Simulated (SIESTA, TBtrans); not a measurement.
# Transport through 13 atomic layers of GaAs(001), As-terminated, between Pt(100) leads (relaxed at zero bias, lead layers held), part 2 of 2

A study of how the conductance of 13 atomic layers of GaAs(001), As-terminated, between Pt(100) leads (relaxed at zero bias, lead layers held) changes with the level of theory. The current runs along the third cell vector; the first and last atoms are layers of the leads.

SIESTA 5.4.2 and TBtrans 5.4.2; PBE, numerical atomic orbitals (DZP), PseudoDojo norm-conserving files converted to PSML; other levels are named step by step (the session's first sound run).

So far, conductance (G₀): step 5 (T(E) at 0 V, case PBE, DZP, periodic) 0.0330. Also open channels of the lead: step 5 4.12.

## Step 6: The junction at zero bias, case basis SZP

This step: PBE, numerical atomic orbitals (SZP), PseudoDojo norm-conserving files converted to PSML; periodic run of the junction (SIESTA 5.4.2).

Changed here: basis SZP. A smaller basis is cheaper as a rule and a larger one more complete; the conductance shows what that is worth. The electrode was run again at this level first.

Contents of DEV.fdf:

```
SystemLabel DEV
NumberOfAtoms 39
NumberOfSpecies 3
%block ChemicalSpeciesLabel
  1 78 Pt
  2 33 As
  3 31 Ga
%endblock ChemicalSpeciesLabel
LatticeConstant 1.0 Ang
%block LatticeVectors
  3.970000 0.000000 0.000000
  0.000000 3.970000 0.000000
  0.000000 0.000000 44.886653
%endblock LatticeVectors
AtomicCoordinatesFormat Ang
%block AtomicCoordinatesAndAtomicSpecies
  0.000000 0.000000 0.992500 1
  1.985000 1.985000 0.992500 1
  1.985000 0.000000 2.977500 1
  0.000000 1.985000 2.977500 1
  0.000000 0.000000 4.962500 1
  1.985000 1.985000 4.962500 1
  1.985000 0.000000 6.947500 1
  0.000000 1.985000 6.947500 1
  0.000000 0.000000 8.939768 1
  1.985000 1.985000 8.890615 1
  1.985000 0.000000 10.833559 1
  0.000000 1.985000 11.007470 1
  -0.000000 -0.000000 12.553160 2
  1.985000 -0.000000 14.151730 3
  1.985000 1.985000 15.603436 2
  0.000000 1.985000 17.075446 3
  -0.000000 -0.000000 18.527397 2
  1.985000 -0.000000 19.989507 3
  1.985000 1.985000 21.450567 2
  -0.000000 1.985000 22.911775 3
  -0.000000 0.000000 24.373824 2
  1.985000 0.000000 25.825944 3
  1.985000 1.985000 27.297933 2
  0.000000 1.985000 28.750297 3
  0.000000 -0.000000 30.349736 2
  1.985000 0.000000 31.896224 1
  0.000000 1.985000 32.071157 1
  -0.000000 0.000000 33.966754 1
  1.985000 1.985000 34.019206 1
  1.985000 -0.000000 35.975390 1
  0.000000 1.985000 35.955211 1
  0.000000 0.000000 37.939153 1
  1.985000 1.985000 37.939153 1
  1.985000 0.000000 39.924153 1
  0.000000 1.985000 39.924153 1
  0.000000 0.000000 41.909153 1
  1.985000 1.985000 41.909153 1
  1.985000 0.000000 43.894153 1
  0.000000 1.985000 43.894153 1
%endblock AtomicCoordinatesAndAtomicSpecies
XC.Functional GGA
XC.Authors PBE
PAO.BasisSize SZP
PAO.EnergyShift 0.01 Ry
PAO.SplitNorm 0.15
Mesh.Cutoff 300 Ry
ElectronicTemperature 300 K
Spin non-polarized
MaxSCFIterations 200
SCF.MustConverge true
SCF.DM.Tolerance 0.0001
SCF.H.Tolerance 0.001 eV
SCF.Mixer.Method Pulay
SCF.Mixer.Weight 0.05
SCF.Mixer.History 10
WriteMullikenPop 1
%block kgrid.MonkhorstPack
  8 0 0 0.0
  0 8 0 0.0
  0 0 2 0.0
%endblock kgrid.MonkhorstPack
%block TS.Elecs
  Left
  Right
%endblock TS.Elecs
%block TS.Elec.Left
  HS ELEC.TSHS
  DM-init bulk
  chemical-potential Left
  semi-inf-direction -A3
  electrode-position 1
  bulk true
  Eta 0.0001 eV
  Out-of-core true
  tbt.Out-of-core false
%endblock TS.Elec.Left
%block TS.Elec.Right
  HS ELEC.TSHS
  DM-init bulk
  chemical-potential Right
  semi-inf-direction +A3
  electrode-position end -1
  bulk true
  Eta 0.0001 eV
  Out-of-core true
  tbt.Out-of-core false
%endblock TS.Elec.Right
%block TS.ChemPots
  Left
  Right
%endblock TS.ChemPots
%block TS.ChemPot.Left
  mu V/2
  contour.eq
    begin
      C-Left
      T-Left
    end
%endblock TS.ChemPot.Left
%block TS.Contour.C-Left
  part circle
  from -120.0 eV + V/2 to -10 kT + V/2
  points 40
  method g-legendre
%endblock TS.Contour.C-Left
%block TS.Contour.T-Left
  part tail
  from prev to inf
  points 10
  method g-fermi
%endblock TS.Contour.T-Left
%block TS.ChemPot.Right
  mu -V/2
  contour.eq
    begin
      C-Right
      T-Right
    end
%endblock TS.ChemPot.Right
%block TS.Contour.C-Right
  part circle
  from -120.0 eV - V/2 to -10 kT - V/2
  points 40
  method g-legendre
%endblock TS.Contour.C-Right
%block TS.Contour.T-Right
  part tail
  from prev to inf
  points 10
  method g-fermi
%endblock TS.Contour.T-Right
TS.Elecs.Neglect.Principal true
TS.Contours.Eq.Pole 2.5 eV
%block TS.Contours.nEq
  neq
%endblock TS.Contours.nEq
%block TS.Contour.nEq.neq
  part line
  from -|V|/2 - 5 kT to |V|/2 + 5 kT
  delta 0.02 eV
  method mid-rule
%endblock TS.Contour.nEq.neq
Diag.ParallelOverK true
SaveElectrostaticPotential true
DM.UseSaveDM true
SolutionMethod diagon
TS.HS.Save true
```

Command:

```
> OMP_NUM_THREADS=1 mpirun -n 8 siesta DEV.fdf > szp.scf0.out
```

It took 9.1 min on 8 MPI ranks of Arm Neoverse N1, shared host; peak memory 2.3 GiB.

This step gave:

| Quantity | Value |
| --- | --- |
| free energy | -125035.2054 eV |
| Fermi energy | -2.758 eV |
| orbitals | 520 |
| lead step | -0.006411 eV |

Counted from each run's Fermi level, the end layer's on-site energies lie 0.0064 eV from those of the bulk electrode, a small step on average. The largest force on an atom between the electrode layers is 0.31 eV/Å.

## Step 7: T(E) at 0 V, case basis SZP

This step: PBE, numerical atomic orbitals (SZP), PseudoDojo norm-conserving files converted to PSML; Hamiltonian of the periodic cell between leads' self-energies (TBtrans 5.4.2).

Contents of TBT.fdf:

```
TS.Voltage 0 eV
TBT.HS DEV.TSHS
%block TBT.k
  14 0 0 0.0
  0 14 0 0.0
  0 0 1 0.0
%endblock TBT.k
%block TBT.Contour.line
  from -1.02 eV to 1.02 eV
  delta 0.04 eV
  method mid-rule
%endblock TBT.Contour.line
TBT.T.Bulk true
TBT.DOS.Gf true
TBT.T.Eig 0
TBT.Elecs.Eta 0.0001 eV
%include DEV.fdf
```

Command:

```
> OMP_NUM_THREADS=1 mpirun -n 8 tbtrans TBT.fdf > szp.tbt0.out
```

The job ended after 2.6 min (8 MPI ranks; peak memory 0.39 GiB).

This step gave:

* transmission at the Fermi level: 0.03293
* open channels of the lead: 4.175
* conductance: 0.03021 G₀
* conductance per area: 1.49e13 S/m²

One spin. Transmission against energy, zero at the Fermi level:

| energy (eV) | transmission |
| --- | --- |
| -1.000 | 0.0560 |
| -0.920 | 0.0501 |
| -0.880 | 0.0607 |
| -0.840 | 0.0731 |
| -0.800 | 0.0450 |
| -0.720 | 0.0215 |
| -0.640 | 0.0197 |
| -0.600 | 0.0196 |
| -0.520 | 0.0186 |
| -0.440 | 0.0177 |
| -0.360 | 0.0186 |
| -0.320 | 0.0207 |
| -0.240 | 0.0290 |
| -0.160 | 0.0219 |
| -0.120 | 0.0254 |
| -0.080 | 0.0394 |
| -0.040 | 0.0270 |
| 0.000 | 0.0329 |
| 0.040 | 0.0274 |
| 0.120 | 0.0314 |
| 0.160 | 0.0471 |
| 0.240 | 0.0334 |
| 0.320 | 0.0380 |
| 0.360 | 0.0254 |
| 0.440 | 0.0316 |
| 0.520 | 0.0418 |
| 0.600 | 0.0572 |
| 0.640 | 0.0721 |
| 0.720 | 0.0794 |
| 0.800 | 0.0932 |
| 0.880 | 0.115 |
| 0.920 | 0.125 |
| 1.000 | 0.156 |

The conductance is 0.0302 G0, 8.4 % under that of the case PBE, DZP, periodic. Per area that is a resistance of 0.0673 Ω µm².

## Step 8: Levels compared

This step: transmission of one junction over levels of basis, functional and code, with cost (SIESTA post-processed).

The levels are set side by side. They share one geometry, unless a row names other leads, so they differ by the settings that each row names.

Times from shared hosts. Ladder, by row:

| level | program | T at E_F, sum over listed spins | conductance (G0) | r.m.s. of T(E) from the first row | core-minutes, all zero-bias steps |
| --- | --- | --- | --- | --- | --- |
| PBE, DZP, periodic | TBtrans | 0.03645 | 0.03299 | 0 | 262.8 |
| basis SZP | TBtrans | 0.03293 | 0.03021 | 0.009098 | 94.88 |

1e-10 stands for smaller values and for energies where a level's lead has no channel. Table of transmission by energy, zero at the Fermi level:

| energy (eV) | PBE, DZP, periodic | basis SZP |
| --- | --- | --- |
| -1.000 | 0.0591 | 0.0560 |
| -0.920 | 0.0512 | 0.0501 |
| -0.840 | 0.0726 | 0.0731 |
| -0.800 | 0.0526 | 0.0450 |
| -0.720 | 0.0223 | 0.0215 |
| -0.600 | 0.0203 | 0.0196 |
| -0.520 | 0.0188 | 0.0186 |
| -0.440 | 0.0184 | 0.0177 |
| -0.320 | 0.0216 | 0.0207 |
| -0.240 | 0.0309 | 0.0290 |
| -0.160 | 0.0235 | 0.0219 |
| -0.080 | 0.0444 | 0.0394 |
| -0.040 | 0.0282 | 0.0270 |
| 0.000 | 0.0365 | 0.0329 |
| 0.040 | 0.0301 | 0.0274 |
| 0.160 | 0.0494 | 0.0471 |
| 0.240 | 0.0384 | 0.0334 |
| 0.320 | 0.0437 | 0.0380 |
| 0.440 | 0.0407 | 0.0316 |
| 0.520 | 0.0540 | 0.0418 |
| 0.600 | 0.0754 | 0.0572 |
| 0.720 | 0.0920 | 0.0794 |
| 0.800 | 0.107 | 0.0932 |
| 0.920 | 0.142 | 0.125 |
| 1.000 | 0.177 | 0.156 |

## Step 9: Summary of results

* conductance, PBE, DZP, periodic: 0.0330 G₀
* conductance, basis SZP: 0.0302 G₀
* largest force component left on a free atom in the relaxation shown, at its settings: 0.0558 eV/Å

In words: The conductance is 0.0330 G0 by PBE, DZP, periodic and spans 0.0302 (basis SZP) to 0.0330 G0 (PBE, DZP, periodic) over the 2 levels of the ladder counted here; side tests aren't counted. So the choice hardly matters here. In the case PBE, DZP, periodic the junction passes 0.80 % of what the lead's channels allow. Among rungs that give a conductance the cost spans 95 to 263 core-minutes on shared hosts, where costs within about 30 % count as alike and the number of cycles enters too; among the ladder's rungs the cheapest within 10 % of the conductance by PBE, DZP, periodic is basis SZP, a match at the Fermi level that need not hold over the whole curve. In the case PBE, DZP, periodic T(E) doesn't run one way near the Fermi level; it lies from 0.028 to 0.044 within 0.08 eV. The transverse mesh and the energy step were not refined, so the conductance is not shown to be converged. The barrier is strained to the lead's lattice, with one termination and registry; semilocal functionals give it too small a gap. Spin-orbit coupling is left out. Of the session's 8 records, 1 is not shown: repeated electrode runs and relaxations, cycles of the same form as earlier ones, some side tests of settings, or summaries that rest on unsound runs.

[Logs are printed without paths, hosts, clocks, repeated set-up lines and the standing remarks that a program may print on its own settings, such as how far it seeks lower states.]

[Hosts, paths, dates, database ids (printed as entryN), source tags and the programs' standing remarks are cut or masked in the printed files.]
